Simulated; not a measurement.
Below: the density of states against energy of Ag(110).

Computed with an electronic-structure code: plane-wave DFT, PBE, built-in PAW. Run with cutoff 420 eV, 10×14×1 k-mesh, Fermi-Dirac occupations, smearing width 0.05 eV, surface Ag(110), 13 layers, PAW set soft 2. The program's warnings: xc potential rough in thin density. The slab has an inversion centre, so with spin-orbit coupling every level stays doubly degenerate, and a Rashba splitting of one face can't be read off as a split pair. The in-plane lattice is held at a typed value, so part of the relaxation answers the strain against the functional's own lattice constant. Image-potential states are missing at this level, since the potential falls off too fast in the vacuum.

The density of states has structure finer than the step of the table below, so its rows give means over 0.25 eV, whole bins alone (the curve runs from -8 to 2 eV). Peaks (eV: height): -5.820: 45.0, -4.900: 41.5, -4.550: 67.8, -4.290: 46.3, -3.860: 47.7, -2.980: 61.1.

Table of density of states by energy, zero at the Fermi level; means over each step:

energy (eV), density of states (states/eV a cell) and a bar:
```
    -7.75        0.0 
    -7.50        0.4 
    -7.25        0.6 
    -7.00        1.0 #
    -6.75        1.4 #
    -6.50        2.0 #
    -6.25       11.2 #######
    -6.00       27.7 #################
    -5.75       39.5 ########################
    -5.50       33.5 ####################
    -5.25       29.3 ##################
    -5.00       38.2 #######################
    -4.75       38.9 ########################
    -4.50       49.3 ##############################
    -4.25       39.1 ########################
    -4.00       39.6 ########################
    -3.75       43.5 ##########################
    -3.50       38.8 ########################
    -3.25       42.5 ##########################
    -3.00       49.2 ##############################
    -2.75       12.3 #######
    -2.50        2.9 ##
    -2.25        2.6 ##
    -2.00        3.6 ##
    -1.75        2.9 ##
    -1.50        2.9 ##
    -1.25        2.9 ##
    -1.00        3.6 ##
    -0.75        3.4 ##
    -0.50        3.5 ##
    -0.25        3.4 ##
     0.00        3.6 ##
     0.25        3.8 ##
     0.50        3.4 ##
     0.75        3.5 ##
     1.00        4.0 ##
     1.25        3.7 ##
     1.50        4.0 ##
     1.75        4.2 ###
```

**Question.** What are the main numbers here, and why do they look so?

Distinct peaks of the density of states stand at -5.82, -4.55, -4.29, -3.86 and -2.98 eV; the one at -4.55 eV is strongest. An odd count of 247 valence electrons without spin polarisation leaves states at the Fermi level.

Measured cost of this study's runs, whether or not they are used above (Ag, 13 atoms, k-mesh 10×14×1, cutoff 420 eV), all on 4 threads of Arm Neoverse V1, shared host:

| run | level | runs | wall time |
| --- | --- | --- | --- |
| relaxation of atoms | PBE | 1 | 6.9 min |
| SCF, bands and DOS | PBE | 1 | 8.8 min |
| SCF and bands | PBE, spin-orbit | 2 | 37 to 55 min each |
| SCF, bands and DOS (altered settings) | PBE | 1 | 8.7 min |

[Logs are printed without paths, hosts, clocks, repeated set-up lines and the standing remarks that a program may print on its own settings, such as how far it seeks lower states.]

[Hosts, paths, dates, database ids (printed as entryN), source tags and the programs' standing remarks are cut or masked in the printed files.]

[Maps of the electrostatic potential energy from the program leave out the sawtooth potential of an applied field or a dipole correction, so their vacuum need not be flat; planar profiles and work functions include it.]
